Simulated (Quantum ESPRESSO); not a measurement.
# Energy and gap at +3 % biaxial strain: honeycomb GaN, 1 layer

**Set-up.** Quantum ESPRESSO 7.5 driven by ASE, PBE, GBRV ultrasoft, ESM (bc1); atomic heights clamped; cell area 8.930 Å² at zero strain.

| strain (%) | energy (meV a cell) | gap on the mesh (eV) |
| --- | --- | --- |
| −3 | 116.03 | 2.670 |
| −1.5 | 29.25 | 2.438 |
| 0 | 0.00 | 2.182 |
| +1.5 | 20.25 | 1.907 |

To predict: What are energy and gap at +3 %, and how stiff is the sheet?

**Worked estimate.** About zero, E'' = (29.25 + 20.25 − 2 × 0.00)/1.5² = 22.00 meV per %² and E' = (20.25 − 29.25)/3 = −3.00 meV per %. With E = A K ε², where K = (C11 + C22)/2 + C12 (C11 + C12 for a hexagonal sheet), K = 22.00 × 10/(2 × 8.930) × 16.02 = 197 N/m. The parabola gives E(+3 %) = 0.00 + 3 × (−3.00) + 4.5 × 22.00 = 90.0 meV. Continuing the last slope, the gap is 2 × 1.907 − 2.182 = 1.632 eV.

**The withheld run.** E = 83.1 meV and the gap 1.619 eV. The parabola misses by +6.9 meV, too high, since bonds soften under tension. The gap's line misses by +0.013 eV.

**Limits.** Clamped heights stiffen sheets with several planes. Semilocal gap, no spin-orbit coupling.

Run time: 93 s on 2 MPI ranks of AMD EPYC 7R43 (Zen 3), shared host (Quantum ESPRESSO, whole script of 5 runs, PBE, GaN, k-mesh 12×12×1, cutoff 40 Ry).
